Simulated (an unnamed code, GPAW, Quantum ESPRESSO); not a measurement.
# The valence band of CdS as photoemission sees it, part 6 of 8

Wanted: projected DOS of CdS, weighted into photoemission and X-ray emission spectra, at several levels of theory.

unnamed code, Quantum ESPRESSO 7.5 and GPAW 26.7.0; DFT, PBE, plane-wave PAW, default files, scalar-relativistic (the session's first sound run).

So far. Step 2 (Self-consistent run, DOS and bands): At this level the gap is 1.20 eV on the path. Step 4 (The same cell in Quantum ESPRESSO): At this level the gap is 1.16 eV on the k-mesh of the self-consistent run, which can miss the band edges.

The database entry behind the starting cell differs from later determinations by our own check (about 0.35 % long), so it need not match the best structure at ambient conditions.

## Step 7: Quantum ESPRESSO: bands

Level of this step: DFT, PBE, plane waves, ultrasoft GBRV pseudopotentials, scalar-relativistic (Quantum ESPRESSO).

The bands are solved at chosen points on the fixed potential.

Input file bands.in:

```
&control
  calculation = 'bands'
  prefix = 'pes'
  outdir = './tmp'
  pseudo_dir = './pp'
  verbosity = 'high'
/
&system
  ibrav = 0
  nat = 4
  ntyp = 2
  ecutwfc = 40.0
  ecutrho = 200.0
  occupations = 'smearing'
  nbnd = 30
  smearing = 'fd'
  degauss = 0.00147
/
&electrons
  conv_thr = 2.4e-08
  mixing_beta = 0.5
  electron_maxstep = 120
  diago_full_acc = .true.
/
ATOMIC_SPECIES
Cd 112.4140 cd_pbe_v1.uspp.F.UPF
S 32.0600 s_pbe_v1.4.uspp.F.UPF
CELL_PARAMETERS angstrom
 4.150000000 0.000000000 0.000000000
 -2.075000000 3.594005426 0.000000000
 0.000000000 0.000000000 6.737000000
ATOMIC_POSITIONS crystal
Cd 0.666666667 0.333333333 0.500000000
Cd 0.333333333 0.666666667 0.000000000
S 0.666666667 0.333333333 0.875000000
S 0.333333333 0.666666667 0.375000000
K_POINTS crystal
93
 0.00000000 0.00000000 0.00000000 1
 0.05000000 0.00000000 0.00000000 1
 0.10000000 0.00000000 0.00000000 1
 0.15000000 0.00000000 0.00000000 1
 0.20000000 0.00000000 0.00000000 1
 0.25000000 0.00000000 0.00000000 1
 ! [... 85 more points ...]
 0.33333300 0.33333300 0.05000000 1
 0.33333300 0.33333300 0.00000000 1
```

Started as:

```bash
OMP_NUM_THREADS=1 mpirun -n 4 pw.x -nk 4 -in bands.in > bands.out
```

What it wrote:

```text
[banner, memory and clock lines left out]
Program PWSCF v.7.5 starts

          URL

     Atomic positions and unit cell read from directory:
     ./tmp/pes.save/

     Message from routine setup:
     using ibrav=0 with symmetry is DISCOURAGED, use correct ibrav instead

     G-vector sticks info

     bravais-lattice index     =            0
     lattice parameter (alat)  =       7.8424  a.u.
     unit-cell volume          =     678.0941 (a.u.)^3
     number of atoms/cell      =            4
     number of atomic types    =            2
     number of electrons       =        36.00
     number of Kohn-Sham states=           30
     kinetic-energy cutoff     =      40.0000  Ry
     charge density cutoff     =     200.0000  Ry
     Exchange-correlation=  SLA  PW   PBX  PBC
                           (   1   4   3   4   0   0   0)

     celldm(1)=   7.842363  celldm(2)=   0.000000  celldm(3)=   0.000000
     celldm(4)=   0.000000  celldm(5)=   0.000000  celldm(6)=   0.000000

     crystal axes: (cart. coord. in units of alat)
               a(1) = (   1.000000   0.000000   0.000000 )
               a(2) = (  -0.500000   0.866025   0.000000 )
               a(3) = (   0.000000   0.000000   1.623373 )

     reciprocal axes: (cart. coord. in units 2 pi/alat)
               b(1) = (  1.000000  0.577350 -0.000000 )
               b(2) = (  0.000000  1.154701  0.000000 )
               b(3) = (  0.000000 -0.000000  0.616001 )

     PseudoPot. # 1 for Cd read from file:
     ./pp/cd_pbe_v1.uspp.F.UPF
     Pseudo is Ultrasoft + core correction, Zval = 12.0
     Generated by new atomic code, or converted to UPF format
     Using radial grid of  889 points,  6 beta functions with:
                l(1) =   0
                l(2) =   0
                l(3) =   1
                l(4) =   1
                l(5) =   2
                l(6) =   2
     Q(r) pseudized with  6 coefficients,  rinner =    1.000   1.000   1.000
                                                       1.000   1.000

     PseudoPot. # 2 for S  read from file:
     ./pp/s_pbe_v1.4.uspp.F.UPF
     Pseudo is Ultrasoft + core correction, Zval =  6.0
     Generated by new atomic code, or converted to UPF format
     Using radial grid of  907 points,  6 beta functions with:
                l(1) =   0
                l(2) =   0
                l(3) =   1
                l(4) =   1
                l(5) =   2
                l(6) =   2
     Q(r) pseudized with  8 coefficients,  rinner =    1.300   1.300   1.300
                                                       1.300   1.300

     atomic species   valence    mass     pseudopotential
     Cd               12.00   112.41400     Cd( 1.00)
     S                 6.00    32.06000     S ( 1.00)

     12 Sym. Ops. (no inversion) found ( 6 have fractional translation)

                                    s                        frac. trans.

      isym =  1     identity

 cryst.   s( 1) = (     1          0          0      )
                  (     0          1          0      )
                  (     0          0          1      )

 cart.    s( 1) = (  1.0000000  0.0000000  0.0000000 )
                  (  0.0000000  1.0000000  0.0000000 )
                  (  0.0000000  0.0000000  1.0000000 )

      isym =  2     180 deg rotation - cart. axis [0,0,1]

 cryst.   s( 2) = (    -1          0          0      )    f =(  0.0000000 )
                  (     0         -1          0      )       (  0.0000000 )
                  (     0          0          1      )       (  0.5000000 )

 cart.    s( 2) = ( -1.0000000 -0.0000000  0.0000000 )    f =(  0.0000000 )
                  (  0.0000000 -1.0000000  0.0000000 )       (  0.0000000 )
                  (  0.0000000  0.0000000  1.0000000 )       (  0.8116867 )

      isym =  3      60 deg rotation - cryst. axis [0,0,1]

 cryst.   s( 3) = (     1          1          0      )    f =( -0.0000000 )
                  (    -1          0          0      )       (  0.0000000 )
                  (     0          0          1      )       (  0.5000000 )

 cart.    s( 3) = (  0.5000000 -0.8660254  0.0000000 )    f =( -0.0000000 )
                  (  0.8660254  0.5000000  0.0000000 )       (  0.0000000 )
                  (  0.0000000  0.0000000  1.0000000 )       (  0.8116867 )

      isym =  4      60 deg rotation - cryst. axis [0,0,-1]

 cryst.   s( 4) = (     0         -1          0      )    f =( -0.0000000 )
                  (     1          1          0      )       (  0.0000000 )
                  (     0          0          1      )       (  0.5000000 )

 cart.    s( 4) = (  0.5000000  0.8660254  0.0000000 )    f =( -0.0000000 )
                  ( -0.8660254  0.5000000  0.0000000 )       (  0.0000000 )
                  (  0.0000000  0.0000000  1.0000000 )       (  0.8116867 )

      isym =  5     120 deg rotation - cryst. axis [0,0,1]

 cryst.   s( 5) = (     0          1          0      )
                  (    -1         -1          0      )
                  (     0          0          1      )

 cart.    s( 5) = ( -0.5000000 -0.8660254  0.0000000 )
                  (  0.8660254 -0.5000000  0.0000000 )
                  (  0.0000000  0.0000000  1.0000000 )

      isym =  6     120 deg rotation - cryst. axis [0,0,-1]

 cryst.   s( 6) = (    -1         -1          0      )
                  (     1          0          0      )
                  (     0          0          1      )

 cart.    s( 6) = ( -0.5000000  0.8660254  0.0000000 )
                  ( -0.8660254 -0.5000000  0.0000000 )
                  (  0.0000000  0.0000000  1.0000000 )

      isym =  7     inv. 180 deg rotation - cart. axis [0,1,0]

 cryst.   s( 7) = (     1          0          0      )    f =( -0.0000000 )
                  (    -1         -1          0      )       (  0.0000000 )
                  (     0          0          1      )       (  0.5000000 )

 cart.    s( 7) = (  1.0000000 -0.0000000  0.0000000 )    f =( -0.0000000 )
                  (  0.0000000 -1.0000000  0.0000000 )       (  0.0000000 )
                  (  0.0000000  0.0000000  1.0000000 )       (  0.8116867 )

      isym =  8     inv. 180 deg rotation - cart. axis [1,0,0]

 cryst.   s( 8) = (    -1          0          0      )
                  (     1          1          0      )
                  (     0          0          1      )

 cart.    s( 8) = ( -1.0000000  0.0000000  0.0000000 )
                  (  0.0000000  1.0000000  0.0000000 )
                  (  0.0000000  0.0000000  1.0000000 )

      isym =  9     inv. 180 deg rotation - cryst. axis [1,-1,0]

 cryst.   s( 9) = (     0          1          0      )    f =( -0.0000000 )
                  (     1          0          0      )       (  0.0000000 )
[...]
k(   90) = (   0.3333330   0.3333330   0.1500000), wk =   0.0215054
        k(   91) = (   0.3333330   0.3333330   0.1000000), wk =   0.0215054
        k(   92) = (   0.3333330   0.3333330   0.0500000), wk =   0.0215054
        k(   93) = (   0.3333330   0.3333330   0.0000000), wk =   0.0215054

     Dense  grid:    32427 G-vectors     FFT dimensions: (  36,  36,  60)

     Smooth grid:    23199 G-vectors     FFT dimensions: (  32,  32,  54)

     Check: negative core charge=   -0.000002

     The potential is recalculated from file :
     ./tmp/pes.save/charge-density

     negative rho (up, down):  4.431E-02 0.000E+00
     Starting wfcs are   26 randomized atomic wfcs +    4 random wfcs

     Band Structure Calculation
     Davidson diagonalization with overlap

     Computing kpt #:     1  of    24 on this pool

     Computing kpt #:     2  of    24 on this pool

     Computing kpt #:     3  of    24 on this pool

     Computing kpt #:     4  of    24 on this pool

     Computing kpt #:     5  of    24 on this pool

     Computing kpt #:     6  of    24 on this pool

     Computing kpt #:     7  of    24 on this pool

     Computing kpt #:     8  of    24 on this pool

     Computing kpt #:     9  of    24 on this pool

     Computing kpt #:    10  of    24 on this pool

     Computing kpt #:    11  of    24 on this pool

     Computing kpt #:    12  of    24 on this pool

     Computing kpt #:    13  of    24 on this pool

     Computing kpt #:    14  of    24 on this pool

     Computing kpt #:    15  of    24 on this pool

     Computing kpt #:    16  of    24 on this pool

     Computing kpt #:    17  of    24 on this pool

     Computing kpt #:    18  of    24 on this pool

     Computing kpt #:    19  of    24 on this pool

     Computing kpt #:    20  of    24 on this pool

     Computing kpt #:    21  of    24 on this pool

     Computing kpt #:    22  of    24 on this pool

     Computing kpt #:    23  of    24 on this pool

     Computing kpt #:    24  of    24 on this pool

     ethr =  6.67E-11,  avg # of iterations = 60.2

     End of band structure calculation

          k = 0.0000 0.0000 0.0000 (  2875 PWs)   bands (ev):

    -6.8532  -6.4205  -2.1945  -2.1724  -2.1724  -2.0866  -2.0866  -1.7722
    -1.7722  -1.6822  -1.6822  -1.3489   1.1093   4.7001   4.7001   5.4234
     5.4679   5.4679   6.6323   8.2313  11.9027  11.9027  12.2280  13.0095
    13.0095  13.1332  15.3317  15.3317  16.0276  17.0039

          k = 0.0500 0.0289 0.0000 (  2873 PWs)   bands (ev):

    -6.8442  -6.4165  -2.1914  -2.1687  -2.1661  -2.0827  -2.0815  -1.7742
    -1.7723  -1.6864  -1.6814  -1.3425   1.1268   4.5882   4.6676   5.2713
     5.4058   5.4502   6.8236   8.3409  11.7994  11.9421  12.2754  12.9287
    13.0636  13.1126  15.1013  15.2772  16.3082  17.0724

          k = 0.1000 0.0577 0.0000 (  2861 PWs)   bands (ev):

    -6.8179  -6.4050  -2.1820  -2.1583  -2.1477  -2.0709  -2.0666  -1.7798
    -1.7722  -1.6976  -1.6790  -1.3244   1.1779   4.2919   4.5761   4.8707
     5.3507   5.3982   7.2107   8.6220  11.5556  12.0511  12.3767  12.7620
    13.0448  13.2212  14.7162  15.1660  16.9024  17.1522

          k = 0.1500 0.0866 0.0000 (  2881 PWs)   bands (ev):

    -6.7764  -6.3877  -2.1669  -2.1429  -2.1173  -2.0505  -2.0433  -1.7886
    -1.7708  -1.7124  -1.6755  -1.2974   1.2581   3.8908   4.4222   4.4398
     5.2588   5.3163   7.6341   8.9709  11.2796  12.2021  12.3296  12.7529
    12.9767  13.4697  14.3652  15.0926  17.1442  17.5751

          k = 0.2000 0.1155 0.0000 (  2878 PWs)   bands (ev):

    -6.7229  -6.3667  -2.1487  -2.1249  -2.0756  -2.0189  -2.0138  -1.7991
    -1.7664  -1.7267  -1.6711  -1.2642   1.3584   3.4565   3.9713   4.2771
     5.1302   5.2122   8.0418   9.2749  11.0603  12.0932  12.3516  12.8557
    13.0972  13.7928  14.0994  15.1358  17.0570  17.7789

          k = 0.2500 0.1443 0.0000 (  2882 PWs)   bands (ev):

    -6.6618  -6.3449  -2.1305  -2.1070  -2.0301  -1.9812  -1.9699  -1.8095
[...]
13.4349  13.9364  14.1778  15.3440  16.8752  17.8948

          k = 0.3000 0.1732 0.0000 (  2882 PWs)   bands (ev):

[...]
13.7303  13.9831  14.6170  15.7172  16.6778  17.9232

          k = 0.3500 0.2021 0.0000 (  2890 PWs)   bands (ev):

[...]
13.8068  14.4002  15.0956  16.2149  16.5640  17.5772

          k = 0.4000 0.2309 0.0000 (  2912 PWs)   bands (ev):

[...]
13.8742  14.9076  15.5751  16.6099  16.7797  17.3263

          k = 0.4500 0.2598 0.0000 (  2906 PWs)   bands (ev):

[...]
13.8585  15.3739  15.9737  16.7702  17.2217  17.3307

          k = 0.5000 0.2887 0.0000 (  2906 PWs)   bands (ev):

[...]
13.8179  15.5798  16.1417  16.8530  17.2323  17.7046

          k = 0.4833 0.3175 0.0000 (  2908 PWs)   bands (ev):

[...]
13.8477  15.5395  16.1015  16.8892  17.1654  17.7213

          k = 0.4667 0.3464 0.0000 (  2904 PWs)   bands (ev):

[...]
13.9286  15.4272  15.9784  16.9973  17.0401  17.6527

          k = 0.4500 0.3753 0.0000 (  2910 PWs)   bands (ev):

[...]
14.0428  15.2638  15.7749  16.9304  17.1552  17.4671

          k = 0.4333 0.4041 0.0000 (  2912 PWs)   bands (ev):

[...]
14.1743  15.0741  15.5085  16.8499  17.2417  17.2643

          k = 0.4167 0.4330 0.0000 (  2908 PWs)   bands (ev):

[...]
14.3108  14.8807  15.2041  16.7861  17.0886  17.1072

[...]
13.8179  15.5798  16.1417  16.8530  17.2323  17.7046

          k = 0.3333 0.5773 0.3080 (  2910 PWs)   bands (ev):

[...]
14.7498  14.7498  15.0446  15.0446  17.7297  17.7297

          k = 0.3333 0.5773 0.2772 (  2928 PWs)   bands (ev):

[...]
14.7181  14.8085  15.0415  15.0415  17.6551  17.6551

          k = 0.3333 0.5773 0.2464 (  2919 PWs)   bands (ev):

[...]
14.7073  14.9003  15.0297  15.0297  17.4695  17.4695

          k = 0.3333 0.5773 0.2156 (  2907 PWs)   bands (ev):

[...]
14.7117  15.0022  15.0022  15.0305  17.2380  17.2380

          k = 0.3333 0.5773 0.1848 (  2910 PWs)   bands (ev):

[...]
14.7263  14.9477  14.9477  15.2017  17.0088  17.0088

          k = 0.3333 0.5773 0.1540 (  2907 PWs)   bands (ev):

    -6.3318  -6.3318  -2.0773  -1.9778  -1.9778  -1.8959  -1.7735  -1.7735
    -1.7557  -1.7258  -1.2064  -1.2064   1.6228   1.6228   2.5901   3.6098
     3.9931   3.9931  10.2101  10.2101  10.5578  12.1876  12.1876  12.3892
    14.7467  14.8532  14.8532  15.4133  16.8135  16.8135

          k = 0.3333 0.5773 0.1232 (  2910 PWs)   bands (ev):

    -6.3335  -6.3335  -2.0912  -1.9691  -1.9691  -1.8869  -1.7763  -1.7763
    -1.7552  -1.7172  -1.2092  -1.2092   1.6744   1.6744   2.5239   3.6950
     3.8817   3.8817  10.3112  10.3112  10.4071  12.3281  12.3281  12.4782
    14.7118  14.7118  14.7690  15.6604  16.6694  16.6694

          k = 0.3333 0.5773 0.0924 (  2922 PWs)   bands (ev):

    -6.3350  -6.3350  -2.1023  -1.9611  -1.9611  -1.8805  -1.7791  -1.7791
    -1.7547  -1.7092  -1.2118  -1.2118   1.7249   1.7249   2.4709   3.7654
[... further rows ...]
```

Numbers from this step:

| Item | Value |
| --- | --- |
| gap on the path | 1.164 eV |
| least direct gap on the path | 1.164 eV |
| valence top on path | -1.00e-4 eV |

Electronic bands along the path, in eV, zero at the valence-band maximum; v1 is the highest filled band, c1 the lowest empty one:

```csv
point,v4,v3,v2,v1,c1,c2,c3,c4
Γ,-0.77,-0.04,0.00,0.00,1.16,2.76,6.43,6.43
halfway,-1.93,-1.36,-0.50,-0.37,2.94,3.98,5.47,6.39
M,-2.64,-1.87,-1.29,-0.74,3.68,3.87,5.11,6.35
halfway,-2.68,-2.17,-1.44,-1.19,4.28,4.67,4.94,6.41
K,-3.07,-1.85,-1.85,-1.61,4.65,5.04,5.04,7.15
halfway,-2.37,-1.66,-0.66,-0.62,3.36,4.49,5.54,5.79
Γ,-0.77,-0.04,0.00,0.00,1.16,2.76,6.43,6.43
halfway,-0.66,-0.66,-0.12,-0.12,2.05,2.83,6.28,6.51
A,-0.40,-0.40,-0.40,-0.40,2.81,2.81,6.16,6.16
halfway,-1.32,-1.32,-0.89,-0.89,3.78,3.78,5.40,5.40
L,-1.33,-1.33,-1.33,-1.33,3.46,3.46,5.38,5.38
halfway,-1.95,-1.95,-1.17,-1.17,3.99,3.99,5.70,5.70
H,-2.40,-2.40,-1.12,-1.12,4.37,4.37,6.09,6.09
halfway,-1.34,-1.34,-1.18,-1.18,4.11,4.11,5.40,5.40
A,-0.40,-0.40,-0.40,-0.40,2.81,2.81,6.16,6.16
jump to L,-1.33,-1.33,-1.33,-1.33,3.46,3.46,5.38,5.38
halfway,-2.14,-1.72,-1.11,-0.92,3.30,3.89,5.56,5.61
M,-2.64,-1.87,-1.29,-0.74,3.68,3.87,5.11,6.35
jump to H,-2.40,-2.40,-1.12,-1.12,4.37,4.37,6.09,6.09
halfway,-2.88,-1.86,-1.48,-1.48,4.74,4.74,5.09,6.72
K,-3.07,-1.85,-1.85,-1.61,4.65,5.04,5.04,7.15
```

The path shows a direct gap of 1.16 eV (valence top at Γ, conduction bottom at Γ).

(Part 6 of 8 ends here.)

[Logs are printed without paths, hosts, clocks, repeated set-up lines and the standing remarks that a program may print on its own settings, such as how far it seeks lower states.]

[Hosts, paths, dates, database ids (printed as entryN), source tags and the programs' standing remarks are cut or masked in the printed files.]

[Maps of the electrostatic potential energy from the unnamed code leave out the sawtooth potential of an applied field or a dipole correction, so their vacuum need not be flat; work functions include it.]

[Peak lists hold at most the 14 tallest peaks of each spectrum; further lines can be left out.]
